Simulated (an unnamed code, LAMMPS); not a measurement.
# Liquid Zn38Se23S15 at 2640 K (76 atoms): cheaper and dearer calculations compared, part 3 of 3

One fixed geometry of liquid Zn38Se23S15 at 2640 K (76 atoms) is solved on a ladder of settings. A setting counts as converged where the r.m.s. difference of forces stays under 1 % of the r.m.s. force.

unnamed code; Kohn-Sham DFT, PBE, PAW (set soft_2), plane waves.

The cell: 38 Zn, 23 Se and 15 S. The starting topology of bonds comes from the classical model. Only the Γ point is sampled in the main run, in a cell whose shortest periodic width is 12 Å.

So far. Step 8 (Own harder PAW set (660 eV)): Forces differ from the reference by 1.0 meV/Å r.m.s., 0.12 % of their size. It took 3 min and 17 cycles; the reference's time can't be set against it, since the two runs asked for unlike analyses. Step 9 (Support functions high): Forces differ from the reference by 0.47 meV/Å r.m.s., 0.058 % of their size, well within a tolerance of 1 %; the energy by -1.4 meV/atom.

**10. The ladder side by side**

Each row is set against the plane-wave reference (Kohn-Sham DFT, PBE, PAW (set soft_2), plane waves; r.m.s. force component 0.820 eV/Å). Energies are set beside the reference only for runs with its functional, potentials and electron count. The program adds a Pulay correction for the finite basis to its stress, so pressure follows the cutoff otherwise than in a code without one. Times are for 4 threads of Arm Neoverse V1, shared host. The reference's time includes grids, which some other runs skip.

| run | Δ force, r.m.s. (meV/Å) | share of r.m.s. force (%) | Δ energy (meV/atom) | Δ pressure (GPa) | cycles | time | host memory (GiB) |
| --- | --- | --- | --- | --- | --- | --- | --- |
| reference | - | - | - | - | 12 | 52 s | 2.6 |
| k-mesh 2×2×2 | 96.9 | 11.8 | -4.53 | -0.173 | 11 | 8.1 min | 11 |
| cutoff 600 eV | 0.442 | 0.0539 | -1.32 | -0.0078 | 12 | 76 s | 4.1 |
| spin polarised § | 0.018 | 0.0023 | 0 | 0 | 24 | 1.9 min | 4.2 |
| support functions low | 0.806 | 0.0983 | -1.52 | 0.005 | 17 | 4 min | 3.1 |
| own harder PAW set (660 eV) | 1.02 | 0.125 | - | 0.0108 | 17 | 3 min | 6.1 |
| support functions high | 0.473 | 0.0577 | -1.42 | -0.0087 | 32 | 25 min | 8.2 |

§ No starting moments were typed, so this run doesn't test for magnetism.

**11. What the reference run shows**

With the settings judged, the reference run is read for its physics.

Length of the force by element:

| element | coordination | atoms | mean length of the force (eV/Å) | spread | least | most |
| --- | --- | --- | --- | --- | --- | --- |
| S | all | 15 | 1.29 | 0.453 | 0.518 | 1.91 |
| Se | all | 23 | 1.22 | 0.891 | 0.435 | 4.55 |
| Zn | all | 38 | 1.09 | 0.852 | 0.102 | 4.61 |

States in the cell by windows of 1 eV, zero at the Fermi level; the larger projections on atomic orbitals stand beside the total:

| from (eV) | to (eV) | total | Zn d | Se p | S p | Zn s | Se s |
| --- | --- | --- | --- | --- | --- | --- | --- |
| -18 | -15 | 0.0 | 0.0 | 0.0 | 0.0 | 0.0 | 0.0 |
| -15 | -14 | 5.1 | 0.1 | 0.1 | 0.0 | 0.7 | 3.1 |
| -14 | -13 | 30.6 | 0.7 | 0.4 | 0.2 | 2.9 | 12.9 |
| -13 | -12 | 30.5 | 0.8 | 0.5 | 0.2 | 1.2 | 18.4 |
| -12 | -11 | 9.9 | 0.2 | 0.2 | 0.1 | 0.2 | 6.8 |
| -11 | -9 | 0.0 | 0.0 | 0.0 | 0.0 | 0.0 | 0.0 |
| -9 | -8 | 8.0 | 7.2 | 0.5 | 0.1 | 0.2 | 0.0 |
| -8 | -7 | 272.4 | 259.7 | 4.0 | 5.2 | 2.4 | 0.5 |
| -7 | -6 | 104.8 | 98.4 | 1.8 | 1.8 | 1.9 | 0.4 |
| -6 | -5 | 33.0 | 4.8 | 8.5 | 8.6 | 9.4 | 0.7 |
| -5 | -4 | 33.9 | 2.3 | 12.8 | 10.5 | 6.5 | 0.6 |
| -4 | -3 | 39.4 | 1.8 | 17.7 | 14.7 | 2.9 | 0.5 |
| -3 | -2 | 47.9 | 1.8 | 23.5 | 17.1 | 2.8 | 0.5 |
| -2 | -1 | 38.8 | 0.9 | 22.1 | 10.7 | 2.7 | 0.3 |
| -1 | 0 | 30.8 | 0.4 | 17.5 | 5.6 | 4.5 | 0.3 |
| 0 | 1 | 27.6 | 0.3 | 11.3 | 4.0 | 7.8 | 0.2 |
| 1 | 2 | 26.9 | 0.2 | 6.0 | 3.4 | 10.6 | 0.2 |
| 2 | 3 | 26.0 | 0.1 | 3.5 | 2.5 | 8.1 | 0.2 |
| 3 | 4 | 29.2 | 0.1 | 1.9 | 1.3 | 3.4 | 0.1 |
| 4 | 5 | 35.4 | 0.0 | 1.4 | 0.9 | 2.3 | 0.1 |

The stored curve holds about 685 of the 914 electrons; the rest, give or take the few that broadening carries across the Fermi level, lie in deeper levels below its range.

The levels nearest the highest filled one (over half full), pooled over k-points and spins:

| level less the highest filled one (eV) | occupation |
| --- | --- |
| -0.340 | 2.00 |
| -0.325 | 2.00 |
| -0.236 | 1.99 |
| -0.109 | 1.89 |
| -0.0432 | 1.64 |
| 0 | 1.32 |
| 0.0827 | 0.54 |
| 0.119 | 0.302 |
| 0.147 | 0.184 |
| 0.168 | 0.126 |
| 0.324 | 0.006 |
| 0.355 | 0.003 |

Valence density in the ac plane at fractional y = 0.400, with atoms of Zn and Se and S within 0.2 Å of it. It is the smooth field of the valence electrons, not physical close to the nuclei.

Ten steps, logarithmic in the rise over the least value, from '0' (0 e/Å³) to '9' (28 e/Å³), each cell a mean:
```
1232100000000000000000123310000000
3786210011100000011111269841000001
3786211122210000123221269841101111
2332111233221001245432123321011111
1000001122211001234421100000011211
0000000111110011122210000000001110
0000011110001221111000000000000010
0000256521011222100000000000000111
1001379831101121100001110000000111
0000246421111111111112332100000000
0000011122322111221236885210000000
0000001136873211111136985210000000
0000001137984210000113442100000000
0001111124653100000001111100000000
0013432111111000000000000123210000
0024542100000000000000000258731000
0012321000000000012321000258741000
0000100000000000126873100123310000
0000000000000111137983211111000000
2110000000012222113432333221000011
2210000000125653210112322321000012
1110000001135763200012332321000001
0000000000123332100001222210000000
0000000000001111000000111100000000
```
Columns run along a (11.9 Å), rows up along c (11.9 Å). Atoms in or near the plane, at fractional coordinates: Zn at (0.18, 0.64), Zn at (0.57, 0.24), Zn at (0.06, 0.91), Zn at (0.72, 0.91), Se at (0.66, 0.53), Se at (0.30, 0.48), S at (0.70, 0.12).

Electrostatic potential energy in the ac plane at fractional y = 0.400, with atoms of Zn and Se and S within 0.2 Å of it. With pseudopotentials it is smooth inside the atoms' cores, unlike the true potential.

Ten even steps from '0' (-30 eV) to '9' (11 eV), each cell a mean:
```
7434789999999999999999753468999999
3000489999999999999998400027999998
3000488866789999865577400026888887
7434788742579998644447753368886678
9889999865689998644458998899886578
9999999888898888876689999999988889
9999876789987556899999999999999999
9998510148886335899999999999999988
9997200027887667889999999999999988
9998521158888887778885456899999999
9999877775557887557754664699999999
9999999844554788778745664699999999
9999999746764689999975445899999999
9988778854445899999998889999999999
9863126888788999999999999854468999
9851014899999999999889998510027999
9974347899999999975347898500027999
9988889999999999840003788753368999
8889999999999999830002788888899998
4689999999986567874235522489999986
3478999999854544799886101058999874
6789999999844654799997200058999987
8899999999875456999999754689999999
9888999999998889999999988899999999
```
Columns run along a (11.9 Å; values clipped at the 3rd and 97th percentile), rows up along c (11.9 Å). Atoms in or near the plane, at fractional coordinates: Zn at (0.18, 0.64), Zn at (0.57, 0.24), Zn at (0.06, 0.91), Zn at (0.72, 0.91), Se at (0.66, 0.53), Se at (0.30, 0.48), S at (0.70, 0.12).

Within 0.4 eV of the Fermi level the largest share is Se p (54 % of the projected weight).

**12. Distances and neighbours**

These statistics describe the geometry on which the runs were made.

Density 4.69 g/cm³, 22.30 Å³ an atom.

Pair distribution functions g(r), in bins of 0.2 Å:

| r (Å) | total | Zn-Zn | Zn-Se | Zn-S | Se-Se | Se-S | S-S |
| --- | --- | --- | --- | --- | --- | --- | --- |
| 2.00 | 0.05 | 0.00 | 0.18 | 0.00 | 0.00 | 0.00 | 0.00 |
| 2.20 | 0.43 | 0.19 | 0.48 | 1.20 | 0.00 | 0.00 | 0.00 |
| 2.40 | 1.20 | 0.31 | 1.46 | 3.45 | 0.00 | 0.00 | 0.00 |
| 2.60 | 1.93 | 0.68 | 2.83 | 4.05 | 0.00 | 0.85 | 0.00 |
| 2.80 | 1.23 | 0.62 | 1.77 | 2.16 | 0.94 | 0.24 | 0.00 |
| 3.00 | 1.17 | 1.35 | 1.29 | 1.72 | 0.28 | 0.43 | 0.66 |
| 3.20 | 0.84 | 0.72 | 1.14 | 0.12 | 2.00 | 0.95 | 0.00 |
| 3.40 | 1.01 | 1.12 | 0.73 | 0.42 | 1.73 | 1.88 | 1.08 |
| 3.60 | 1.13 | 1.23 | 0.94 | 0.73 | 1.37 | 1.64 | 1.84 |
| 3.80 | 1.06 | 1.54 | 0.48 | 0.57 | 1.76 | 1.48 | 2.08 |
| 4.00 | 1.10 | 1.54 | 0.63 | 0.81 | 1.28 | 1.71 | 1.12 |
| 4.20 | 0.80 | 0.63 | 0.83 | 0.47 | 0.87 | 1.44 | 1.38 |
| 4.40 | 1.14 | 1.06 | 1.16 | 0.91 | 0.92 | 1.51 | 1.86 |
| 4.60 | 0.99 | 1.10 | 1.02 | 1.00 | 0.61 | 1.21 | 0.29 |
| 4.80 | 1.08 | 1.18 | 1.14 | 1.03 | 1.20 | 0.77 | 1.02 |
| 5.00 | 0.81 | 1.00 | 0.99 | 0.56 | 0.51 | 0.47 | 1.21 |
| 5.20 | 0.93 | 1.28 | 0.74 | 0.87 | 0.66 | 1.09 | 0.67 |
| 5.40 | 0.76 | 0.90 | 0.93 | 0.44 | 0.87 | 0.67 | 0.21 |
| 5.60 | 1.04 | 0.68 | 1.13 | 1.47 | 0.80 | 1.19 | 0.38 |
| 5.80 | 1.04 | 0.83 | 1.29 | 1.27 | 0.61 | 0.77 | 1.07 |

Local excerpt of 13 atoms (numbers count through the whole input) about Zn11, picked at random; x, y, z are measured from there.

| atom | x | y | z | distance (Å) | Fx | Fy | Fz (eV/Å) |
| --- | --- | --- | --- | --- | --- | --- | --- |
| Zn11 | 0.00 | 0.00 | 0.00 | 0.00 | 0.27 | -0.04 | 0.06 |
| S71 | -1.15 | -2.25 | -0.13 | 2.53 | 0.13 | 1.08 | 0.50 |
| Se44 | 2.42 | -0.09 | 0.89 | 2.58 | -0.31 | -0.98 | -0.02 |
| Se51 | -1.83 | 0.90 | 1.85 | 2.76 | 0.34 | 0.53 | 0.35 |
| Se50 | 1.31 | 1.77 | -1.79 | 2.84 | -1.13 | -0.71 | -0.14 |
| Zn26 | -1.61 | 1.97 | -2.32 | 3.45 | 0.83 | -0.05 | -0.97 |
| Zn36 | 1.39 | -0.23 | 3.27 | 3.56 | 0.34 | 0.41 | 0.41 |
| Zn12 | 2.89 | -1.97 | -0.84 | 3.60 | 0.07 | 0.47 | 0.36 |
| Zn33 | -3.43 | -1.59 | -0.63 | 3.84 | -0.27 | -1.25 | -0.23 |
| Zn3 | -0.46 | -2.86 | -2.54 | 3.85 | 0.24 | 0.18 | 0.11 |
| Zn23 | -2.07 | -2.44 | 2.17 | 3.87 | 0.39 | 0.69 | -0.31 |
| Se61 | -1.05 | -0.76 | -3.65 | 3.87 | -0.78 | 0.07 | 0.25 |
| Se55 | -2.60 | 2.92 | -0.42 | 3.93 | -1.18 | -0.21 | -0.38 |

**13. Results**

```json
{
  "free energy per atom": "-3492.6707 eV/atom",
  "pressure": "-1.099 GPa",
  "r.m.s. force component": "0.8198 eV/Å",
  "wall time of the 7 DFT runs": "44 min"
}
```

In words: Tightening the reference moves its forces by 0.054 % with a cutoff of 600 eV and 12 % with the k-mesh 2×2×2, so it isn't converged in k-sampling. Of the other numerical variants, support functions high (0.058 %) and support functions low (0.098 %) stay within 1 % of the reference. The change to own harder PAW set (660 eV) moves the forces by 1.0 meV/Å r.m.s. (0.12 %). Left aside here: spin polarised (0.018 meV/Å). At 76 atoms the fastest of the runs at a preset level, support functions low, takes roughly 4.7 times the time of plane waves (whose run also made extra analyses, so the like-for-like ratio is larger), in 17 SCF cycles against 12. Differences between support functions and plane waves include what basis error the plane-wave run still has.

7 levels are partly filled, by over 2 % (at Γ alone): no clear gap opens at this level.

What to keep in mind: In the spin-polarised runs the search for a state of lower energy was switched off. The force components of 0.82 eV/Å r.m.s. reflect the temperature of the frame as well as the gap between the generating potential and DFT. The pressure of a single frame lacks the kinetic term.

[Logs are printed without paths, hosts, clocks, repeated set-up lines and the standing remarks that a program may print on its own settings, such as how far it seeks lower states.]

[Hosts, paths, dates, database ids (printed as entryN), source tags and the programs' standing remarks are cut or masked in the printed files.]
